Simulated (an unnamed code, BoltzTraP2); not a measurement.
# Band extrema and thermoelectric coefficients of AlGaAs2 (invented, started as CuAu-ordered zincblende)

Aim: where do the bands of AlGaAs2 (invented, started as CuAu-ordered zincblende) have their extrema, how heavy are electrons and holes, and what Seebeck coefficient follows?

Calculated with the unnamed code; DFT PBEsol, scalar-relativistic, plane waves, PAW.

## (1) Set-up

Symmetry: P-4m2, No. 115, tetragonal system. The conventional cell has a = 3.976 Å, b = 3.976 Å, c = 5.623 Å, α = 90.00°, β = 90.00°, γ = 90.00°. Al has 4 As at 2.44 Å nearest. Nearest to Ga lie 4 As at 2.44 Å. Nearest to As lie 2 Al at 2.44 Å and 2 Ga at 2.44 Å. Farther neighbours are not listed.

## (2) A first look on a coarse mesh

A coarse mesh with broad smearing shows cheaply whether there is a gap and how far the cell is from rest. The later settings follow from it.

File input.yaml:

```yaml
crystal:
  lattice:
    - [3.97634, 0.0, 0.0]
    - [0.0, 3.97634, 0.0]
    - [0.0, 0.0, 5.62339]
  atoms:
    - { symbol: Al, position: [0.0, 0.0, 0.0] }
    - { symbol: Ga, position: [0.5, 0.5, 0.5] }
    - { symbol: As, position: [0.0, 0.5, 0.25] }
    - { symbol: As, position: [0.5, 0.0, 0.75] }
kpoints:
  mp_grid: { grid: [4, 4, 4] }
hamiltonian:
  xc: pbesol
scf:
  occupations: { method: gaussian, width: 0.1 }
output:
  forces: true
  stress: true
  eigenvalues: true
```

The run is started by

```
dft run input.yaml --threads 2 --pin off --max-ram 5120MiB --backend cpu --events-out ev --progress --plain --runs-dir out
```

Numbers of over 12 decimals in the logs are rounded to 6 here.

What it wrote:

```text
Engine: dft, x86_64-unknown-linux-gnu
Pseudopotentials: kind: paw
Pseudopotential: Al, paw, valence charge 3, recommended cutoff 420 eV (normal), Al.paw
Pseudopotential: Ga, paw, valence charge 13, recommended cutoff 420 eV (normal), Ga.paw
Pseudopotential: As, paw, valence charge 15, recommended cutoff 420 eV (normal), As.paw
Functional definition: PBEsol
  exchange = pbesol_x
  correlation = pbesol_c
Crystal: 4 atoms, lattice volume = 88.913 Å³
Basis set: ecut = 420 eV, 1739 PW (Γ), exchange–correlation on 54×54×80 points (8 copies of the dense FFT grid, shifted against one another)
Bands: 28, of which v1, the nominal top of the filled ones, is band 23 counted from 1 (22 counted from 0)
Symmetry: 8 space group operations
Space group: P-4m2 (ITA 115), of the structure as read, at distance tolerance 4.5e-5 Å
k-points: 18 of 64 (time reversal used)
Non-local potential: Al, projectors of the file, l = 0: 2, l = 1: 2, l = 2: 1
Non-local potential: Ga, projectors of the file, l = 0: 2, l = 1: 2, l = 2: 3, l = 3: 1
Non-local potential: As, projectors of the file, l = 0: 2, l = 1: 2, l = 2: 3, l = 3: 1
PAW form: soft (Blöchl's): semilocal exchange-correlation on the pseudo side does not see the compensation charge
PAW frozen core: Al, regenerated for the run's functional, and the local potential with it (the file was generated under x = pbe(κ = 0.804, μ = 0.219515), c = pbe(β = 0.066725))
PAW frozen core: Ga, regenerated for the run's functional, and the local potential with it (the file was generated under x = pbe(κ = 0.804, μ = 0.219515), c = pbe(β = 0.066725))
PAW frozen core: As, regenerated for the run's functional, and the local potential with it (the file was generated under x = pbe(κ = 0.804, μ = 0.219515), c = pbe(β = 0.066725))
PAW one-centre angular grid: Al, 110 points (default); XC on 64 Gauss nodes
PAW one-centre angular grid: Ga, 590 points (default); XC on 64 Gauss nodes
PAW one-centre angular grid: As, 590 points (default); XC on 64 Gauss nodes
Initial density: superposition of atomic densities (neutral atoms: chi_scale 0, normalization atom), corrected by the library's trained network
Initial wavefunctions: pseudopotential atomic-orbital guess
Functional: x = pbesol(κ = 0.804, μ = 0.123457), c = pbesol(β = 0.046)
SCF iter   1: F=—  HF=-13895.172196 eV  |F-HF|=—  |Δ(HF+E_count)|=         —  Δρ=2.38e-3  dr2=7.79e-3  ethr=1.77e-3  ⟨swp⟩=6.2  Hψ=2140  notcnv=0
preconditioner: auto → Resta (q_TF=auto, 2.445 Å⁻¹)  ε∞=3.5  [insulator: Δε(μ)=1.054 eV  Ē_g=12.653 eV  σ=0.100 eV  W_gap=1.00  n_scr=20 (ndim 8)  ℏωp=20.1 eV  f_vac=0.033  D(μ)=0.00/eV (n_scr^D=0)  ε∞_Penn≈3.5]
SCF iter   2: F=—  HF=-13895.168533 eV  |F-HF|=—  |Δ(HF+E_count)|=   3.66e-3  Δρ=1.31e-3  dr2=2.27e-3  ethr=1.69e-5  ⟨swp⟩=2.2  Hψ=1063  notcnv=0
SCF iter   3: F=—  HF=-13895.168217 eV  |F-HF|=—  |Δ(HF+E_count)|=   3.16e-4  Δρ=4.06e-4  dr2=2.38e-4  ethr=4.93e-6  ⟨swp⟩=2.9  Hψ=730  notcnv=0
SCF iter   4: F=—  HF=-13895.168247 eV  |F-HF|=—  |Δ(HF+E_count)|=   3.02e-5  Δρ=1.68e-4  dr2=3.10e-5  ethr=5.18e-7  ⟨swp⟩=2.0  Hψ=720  notcnv=0  defer=1
SCF iter   5: F=—  HF=-13895.168211 eV  |F-HF|=—  |Δ(HF+E_count)|=   3.64e-5  Δρ=9.13e-5  dr2=5.87e-6  ethr=6.74e-8  ⟨swp⟩=2.0  Hψ=718  notcnv=0  defer=1
SCF iter   6: F=—  HF=-13895.168217 eV  |F-HF|=—  |Δ(HF+E_count)|=   6.15e-6  Δρ=1.31e-5  dr2=1.48e-7  ethr=1.28e-8  ⟨swp⟩=2.0  Hψ=719  notcnv=0  defer=1
SCF iter   7: F=-13895.168217 eV  HF=-13895.168217 eV  |F-HF|=1.14e-9  |Δ(HF+E_count)|=   2.37e-7  Δρ=3.20e-6  dr2=8.25e-9  ethr=2.17e-10  ⟨swp⟩=7.8  Hψ=2363  notcnv=0
SCF 1 converged in 7 iterations: F = -13895.168217 eV  dr2 = 8.25e-9
  greatest PAW one-centre occupation: 0.999 electrons in one spin orbital (limit 2), on the As atom at site 3 (counted from 0), in its partial waves of l = 2
SCF converged after 7 iterations
Free energy (F): -13895.168217 eV
Harris-Foulkes:  -13895.168217 eV  (|F-HF|=1.14e-9)
Internal energy: -13895.168217 eV  (E = F + TS)
E sigma→0 (E₀):  -13895.168217 eV
Fermi energy:    7.933699 eV
--- Per-component energies (eV) ---
  E_band       = -581.917397
  E_kinetic    = 347.514872
  E_local      = -6288.516245  (includes V_loc(G=0)·N_el)
  E_nonlocal   = -899.513646
  E_hartree    = 3229.853830
  E_xc         = -265.733328
  E_vxc        = -246.452207  (∫ρ·V_xc dr)
  E_paw        = -5991.456594  (= ΣΔE_a)
  E_vpaw       = 45.345701  (= ΣTr[D̂ρ^β])
  E_aug_tail   = -0.000089  (compensation charges beyond the density's cutoff)
  E_ewald      = -4030.131992
  E_core_change = 2.814974  (= ΣΔE_core)
  E_smearing   = -0.000000  (= −TS)
  E_closure    = -0.000000  (closes the sum)
  Σ components = -13895.168217   (vs F -13895.168217, Δ=0.00e0)
--- Forces (eV/Å), atoms counted from 1 ---
  atom   1  Al    -0.00000000     0.00000000     0.00000000
  atom   2  Ga    -0.00000000     0.00000000     0.00000000
  atom   3  As     0.00000000     0.00000000    -0.02531511
  atom   4  As     0.00000000     0.00000000     0.02531511
  max |Σ_I F_I| component: 5.20e-17 eV/Å
--- Stress (GPa, compression-positive) ---
        2.221187       0.000000      -0.000000
        0.000000       2.221187       0.000000
       -0.000000       0.000000       1.119475
  P = ⅓ Tr σ = 1.8540 GPa (18.540 kbar)
--- Band table (eV; the first three rows and the last of 18) ---
  k-point 0: bands = [... 19 lower, 4.9063, 7.3399, 7.3966, 7.3966, 8.5309, 8.7592, 9.5072, 11.3850, ... 1 higher]
  k-point 1: bands = [... 19 lower, 5.1450, 5.7514, 6.8071, 6.8071, 8.8299, 9.7343, 10.4730, 10.7043, ... 1 higher]
  k-point 2: bands = [... 19 lower, 5.7238, 5.7238, 5.9551, 5.9551, 9.3672, 9.7599, 10.8685, 10.9414, ... 1 higher]
  k-point 17: bands = [... 19 lower, 3.8356, 4.0256, 4.2040, 4.2040, 11.7835, 11.7835, 12.3011, 12.8853, ... 1 higher]
```

It took 0.84 s on 2 threads of AMD EPYC 9R45, shared host; peak memory 0.39 GiB.

Reading the cycles: dr2 is the Hartree energy of the density residual (eV), the measure of convergence; HF is the Harris–Foulkes estimate of the energy, which meets the free energy F at convergence.

A gap read on the k-mesh alone can miss the band edges.

Numbers from this step:

```yaml
free_energy: -13895.1682 eV
pressure: 1.854 GPa
energy_per_atom: -3473.7921 eV
volume_per_atom: 22.23 Å³
vbm_k: 0, 0, 0
cbm_k: 0, -0.5, -0.5
gap_on_the_ground_state_mesh: 1.074 eV
direct_gap_on_the_ground_state_mesh: 1.134 eV
```

The cell starts compressed (1.9 GPa), and the mesh shows a gap of 1.07 eV.

## (3) Relaxation

Band edges move by tens of meV for each per cent of volume, so cell and ions are relaxed before anything is read from the bands.

input.yaml, the sections that differ from step 2:

```yaml
kpoints:
  mp_grid: { grid: [8, 8, 6] }
scf:
  occupations: { method: gaussian, width: 0.02 }
output:
  forces: true
  stress: true
  eigenvalues: true
  write_density: true
  write_potential: true
  elf: true
  volumetric_format: npy
relax:
  adjacent_minimum: "off"
  f_tol: 0.005
  max_steps: 80
  cell: { stress_tol: 0.05 }
# crystal, hamiltonian: as in step 2
```

What it wrote:

```text
[...]
Crystal: 4 atoms, lattice volume = 88.913 Å³
Basis set: ecut = 420 eV, 1739 PW (Γ), exchange–correlation on 54×54×80 points (8 copies of the dense FFT grid, shifted against one another)
Bands: 28, of which v1, the nominal top of the filled ones, is band 23 counted from 1 (22 counted from 0)
Symmetry: 8 space group operations
[...]
k-points: 60 of 384 (time reversal used)
[...]
SCF iter   1: F=—  HF=-13895.277698 eV  |F-HF|=—  |Δ(HF+E_count)|=         —  Δρ=2.95e-3  dr2=1.28e-2  ethr=1.77e-3  ⟨swp⟩=6.7  Hψ=7476  notcnv=0
[...]
SCF iter   7: F=-13895.272587 eV  HF=-13895.272587 eV  |F-HF|=2.06e-8  |Δ(HF+E_count)|=   3.62e-7  Δρ=5.03e-6  dr2=1.69e-8  ethr=2.17e-10  ⟨swp⟩=11.9  Hψ=12561  notcnv=0
SCF 1 converged in 7 iterations: F = -13895.272587 eV  dr2 = 1.69e-8
[...]
relax step   1: F+E_penalty+E_count = -13895.27258740 eV  Δ(F+E_penalty+E_count) = +0.000e0 eV  max|allowed force component| = 7.218e-3 eV/Å  Δτ_max = 0.0000 Å  P = +1.764 GPa  Ω = 88.913 Å³  (7 SCF iters, dr2 threshold 1.00e-7 eV, accepted)
Crystal: 4 atoms, lattice volume = 90.736 Å³
Basis set: ecut = 420 eV, 1787 PW (Γ), exchange–correlation on 54×54×80 points (8 copies of the dense FFT grid, shifted against one another)
[...]
iter 1 solved again at ethr=2.17e-6 eV; its pass at ethr=3.10e-3 eV (dr2=9.99e-4 eV) is discarded
[...]
SCF iter   5: F=-13895.283506 eV  HF=-13895.283506 eV  |F-HF|=2.39e-7  |Δ(HF+E_count)|=   2.27e-6  Δρ=1.33e-5  dr2=2.09e-7  ethr=8.70e-10  ⟨swp⟩=6.3  Hψ=11258  notcnv=0
SCF 2 converged in 5 iterations: F = -13895.283506 eV  dr2 = 2.09e-7
relax step   2: F+E_penalty+E_count = -13895.28350639 eV  Δ(F+E_penalty+E_count) = -1.092e-2 eV  max|allowed force component| = 4.257e-3 eV/Å  Δτ_max = 0.0006 Å  P = +0.237 GPa  Ω = 90.736 Å³  energy of the carried Pulay correction = -3.367e-4 eV  (5 SCF iters, dr2 threshold 4.00e-7 eV, accepted)
Crystal: 4 atoms, lattice volume = 91.025 Å³
[...]
SCF iter   4: F=-13895.283677 eV  HF=-13895.283677 eV  |F-HF|=7.07e-8  |Δ(HF+E_count)|=   1.99e-8  Δρ=8.93e-6  dr2=6.93e-8  ethr=3.06e-10  ⟨swp⟩=9.7  Hψ=13289  notcnv=0
SCF 3 converged in 4 iterations: F = -13895.283677 eV  dr2 = 6.93e-8
  Residual-converged pass: ⟨swp⟩=1.0  Hψ=1922  notcnv=0  max |occ|·‖R‖ = 7.0e-9 eV (tolerance 1.0e-8 eV)  dr2=6.93e-8  dr2_onsite=7.95e-9  max |Δocc| = 1.4e-287
relax step   3: F+E_penalty+E_count = -13895.28367704 eV  Δ(F+E_penalty+E_count) = -1.707e-4 eV  max|allowed force component| = 7.379e-4 eV/Å  Δτ_max = 0.0004 Å  P = +0.009 GPa  Ω = 91.025 Å³  energy of the carried Pulay correction = -3.895e-4 eV  (4 SCF iters, dr2 threshold 1.41e-7 eV, accepted)
[...]
SCF iter   7: F=-13895.284089 eV  HF=-13895.284089 eV  |F-HF|=9.09e-12  |Δ(HF+E_count)|=  4.04e-10  Δρ=6.31e-8  dr2=1.30e-12  ethr=1.00e-12  ⟨swp⟩=5.8  Hψ=7353  notcnv=0
SCF 4 converged in 7 iterations: F = -13895.284089 eV  dr2 = 1.30e-12
relax step   4: F+E_penalty+E_count = -13895.28408915 eV  Δ(F+E_penalty+E_count) = -4.121e-4 eV  max|allowed force component| = 7.366e-4 eV/Å  Δτ_max = 0.0000 Å  P = +0.013 GPa  Ω = 91.025 Å³  stress off target by 1.42e-2 GPa  SCF on the basis re-selected at this cell (its energy is not comparable with the rows above)  (7 SCF iters)
basis re-selected at this cell: Δ(F+E_penalty+E_count) = -4.121e-4 eV, ΔP = +0.004 GPa vs the last step (what re-selecting the basis moved, of the pressure what is left beyond the Pulay correction that the steps carried, after the strain that the cell walked since its last selection, with what the two solves' SCF thresholds leave and, on support functions, any second-order correction that the steps lacked; it is no m [...]
SCF converged after 7 iterations
Free energy (F): -13895.284089 eV
[...]
Internal energy: -13895.284089 eV  (E = F + TS)
E sigma→0 (E₀):  -13895.284089 eV
Fermi energy:    7.591444 eV
[...]
--- Forces (eV/Å), atoms counted from 1 ---
  atom   1  Al    -0.00000000    -0.00000000     0.00000000
  atom   2  Ga    -0.00000000    -0.00000000     0.00000000
  atom   3  As     0.00000000     0.00000000     0.00073663
  atom   4  As     0.00000000     0.00000000    -0.00073663
  max |Σ_I F_I| component: 3.30e-17 eV/Å
--- Stress (GPa, compression-positive) ---
        0.014213       0.000000      -0.000000
        0.000000       0.014213       0.000000
       -0.000000       0.000000       0.011289
  P = ⅓ Tr σ = 0.0132 GPa (0.132 kbar)
--- Band table (eV; the first three rows and the last of 60) ---
  k-point 0: bands = [... 19 lower, 4.6656, 7.0462, 7.0868, 7.0868, 8.0958, 8.4987, 9.1654, 11.0673, ... 1 higher]
  k-point 1: bands = [... 19 lower, 4.7702, 6.0887, 6.8021, 6.8021, 8.4145, 9.0704, 9.5511, 10.7119, ... 1 higher]
  k-point 2: bands = [... 19 lower, 5.0756, 5.0756, 6.2024, 6.2024, 8.7232, 9.7652, 10.0265, 10.5327, ... 1 higher]
  k-point 59: bands = [... 19 lower, 3.6405, 3.8188, 4.0017, 4.0017, 11.4857, 11.4857, 11.8830, 12.4897, ... 1 higher]
--- Relaxed structure (3 steps of the walk, 3 accepted, 1 SCFs on fresh bases) ---
  F+E_penalty+E_count = -13895.28408915 eV   max|allowed force component| = 7.366e-4 eV/Å   (the final SCF, on the basis selected at the relaxed cell)
  cell:  # Å, volume = 91.0248 Å³
    - [4.009491, 0, 0.0]
    - [0, 4.009491, 0.0]
    - [0.0, 0.0, 5.662146]
  atoms:
    - { symbol: Al, position: [0, 0.0, 0] }
    - { symbol: Ga, position: [0.5, 0.5, 0.5] }
    - { symbol: As, position: [0, 0.5, 0.249820] }
    - { symbol: As, position: [0.5, 0.0, 0.750180] }
```

The job ended after 10 s (2 threads; peak memory 0.51 GiB).

The steps of the relaxation:

```csv
step,energy less that of the first step (eV),largest force component (eV/Å),pressure (GPa),volume (Å³)
1,0.0000,0.0072,1.76,88.91
2,-0.0109,0.0043,0.24,90.74
3,-0.0111,0.0007,0.01,91.02
4*,-0.0115,0.0007,0.01,91.02
```

Relaxation steps marked * repeat the geometry before them on a plane-wave basis chosen anew for their cell, so energy and pressure can jump there.

The run keeps the 8 symmetry operations that it works with, so distortions that break them were not tested.

```csv
"conventional cell, symmetrised",before,after,change
a (Å),3.976,4.009,+0.8 %
b (Å),3.976,4.009,+0.8 %
c (Å),5.623,5.662,+0.7 %
volume (Å³/atom),22.23,22.76,+2.4 %
```

This step gave:

```yaml
free_energy: -13895.2841 eV
pressure: 0.01324 GPa
energy_per_atom: -3473.8210 eV
volume_per_atom: 22.76 Å³
cbm_k: 0, 0, 0
gap_on_the_ground_state_mesh: 1.009 eV
direct_gap_on_the_ground_state_mesh: 1.009 eV
```

ELF in the ac plane at fractional y = 0.000, with atoms of Al and As within 0.2 Å of it. It is the smooth field of the valence electrons, not physical close to the nuclei.

Ten even steps from '0' (0.01) to '9' (0.91), each cell a mean:
```
10599877789830
03999877789972
36998754679985
46897522368985
34777412257764
12566522356642
01356655666521
00245666665310
00024566653100
00001344321000
00000111100000
00000000000000
10000000000000
22100000000112
33210000001123
33321000001233
11222110112221
00134333344200
20157655666401
```
Columns run along a (4.0 Å), rows up along c (5.7 Å). Atoms in or near the plane, at fractional coordinates: Al at (0.00, 0.00), As at (0.50, 0.75).

Valence density in the ac plane at fractional y = 0.000, with atoms of Al and As within 0.2 Å of it. It is the smooth field of the valence electrons, not physical close to the nuclei.

Ten steps, logarithmic in the rise over the least value, from '0' (0 e/Å³) to '9' (30 e/Å³), each cell a mean:
```
00111111111100
00112222221110
01112356432111
01113588742110
00113699852100
00012588742100
00011345421000
00001122210000
00000011100000
00000000000000
00000000000000
00000000000000
00000000000000
00000000000000
00000000000000
00000000000000
00000000000000
00000000000000
00010000001000
```
Columns run along a (4.0 Å), rows up along c (5.7 Å). Atoms in or near the plane, at fractional coordinates: Al at (0.00, 0.00), As at (0.50, 0.75).

Electrostatic potential energy in the ac plane at fractional y = 0.000, with atoms of Al and As within 0.2 Å of it. With pseudopotentials it is smooth inside the atoms' cores, unlike the true potential.

Ten even steps from '_' (-11 eV) to '@' (11 eV), each cell a mean:
```
==::__--**##****####++::__--
____..==**==....::==**==____
..::++**--__--==..__==**==::
****##**..--@@@@##..::**##**
%%%%%%**__++@@@@@@--::**%%%%
@@@@%%**..::@@@@##..--##@@@@
@@@@@@%%==__..::__..**%%@@@@
@@@@@@%%##++::::--++%%@@@@@@
@@@@@@@@%%%%######%%@@@@@@@@
@@@@@@@@@@@@@@@@@@@@@@@@@@@@
@@@@@@@@@@@@@@@@@@@@@@@@@@@@
@@@@@@@@@@@@@@@@@@@@@@@@@@@@
@@@@@@@@@@@@@@@@@@@@@@@@@@@@
%%@@@@@@@@@@@@@@@@@@@@@@@@%%
####%%%%@@@@@@@@@@@@@@%%%%##
--==**##%%@@@@@@@@@@%%##++--
____::++%%@@@@@@@@%%##++..__
--..__--##%%@@@@@@%%**::__::
**--__::##%%%%%%%%%%++....==
```
Columns run along a (4.0 Å; values clipped at the 3rd and 97th percentile), rows up along c (5.7 Å). Atoms in or near the plane, at fractional coordinates: Al at (0.00, 0.00), As at (0.50, 0.75).

## (4) Tighter thresholds

The runs that follow take small differences, which need a base closer to rest than an ordinary relaxation gives.

File input.yaml:

```yaml
crystal:
  lattice:
    - [4.0094913991, 0.0, 0.0]
    - [0.0, 4.0094913991, 0.0]
    - [0.0, 0.0, 5.6621462724]
  atoms:
    - { symbol: Al, position: [0.0, 0.0, 0.0] }
    - { symbol: Ga, position: [0.5, 0.5, 0.5] }
    - { symbol: As, position: [0.0, 0.5, 0.2498196109] }
    - { symbol: As, position: [0.5, 0.0, 0.7501803891] }
kpoints:
  mp_grid: { grid: [8, 8, 6] }
hamiltonian:
  xc: pbesol
scf:
  occupations: { method: fixed }
output:
  forces: true
  stress: true
  eigenvalues: true
relax:
  adjacent_minimum: "off"
  f_tol: 0.001
  max_steps: 60
  cell: { stress_tol: 0.01 }
```

What it wrote:

```text
[...]
Crystal: 4 atoms, lattice volume = 91.025 Å³
Basis set: ecut = 420 eV, 1787 PW (Γ), exchange–correlation on 54×54×80 points (8 copies of the dense FFT grid, shifted against one another)
Bands: 28, of which v1, the nominal top of the filled ones, is band 23 counted from 1 (22 counted from 0)
Symmetry: 8 space group operations
[...]
k-points: 60 of 384 (time reversal used)
[...]
--- Relaxed structure (2 steps of the walk, 2 accepted, 1 SCFs on fresh bases) ---
[...]
cell:  # Å, volume = 91.0396 Å³
    - [4.009779, 0, 0]
    - [0, 4.009779, 0.0]
    - [0, 0.0, 5.662256]
  atoms:
    - { symbol: Al, position: [0, 0, 0.0] }
    - { symbol: Ga, position: [0.5, 0.5, 0.5] }
    - { symbol: As, position: [0, 0.5, 0.249831] }
    - { symbol: As, position: [0.5, 0, 0.750169] }
[key lines of the parts left out:]
SCF converged after 6 iterations
Free energy (F): -13895.284090 eV
Fermi energy:    7.084777 eV
P = ⅓ Tr σ = 0.0017 GPa (0.017 kbar)
```

Wall time 7.1 s (2 threads); peak memory 0.5 GiB.

Little changed from the start: no atom moved by 0.005 Å and no cell edge by 0.1 %.

Numbers from this step:

| Property | Result |
| --- | --- |
| pressure | 0.001663 GPa |
| gap on the ground-state mesh | 1.008 eV |
| direct gap on the ground-state mesh | 1.008 eV |

(Continued in part 2 of 3.)

[Launcher and loader lines and one remark on files are left out of these logs.]

[Logs are printed without paths, hosts, clocks, repeated set-up lines and the standing remarks that a program may print on its own settings, such as how far it seeks lower states.]

[Hosts, paths, dates, database ids (printed as entryN), source tags and the programs' standing remarks are cut or masked in the printed files.]
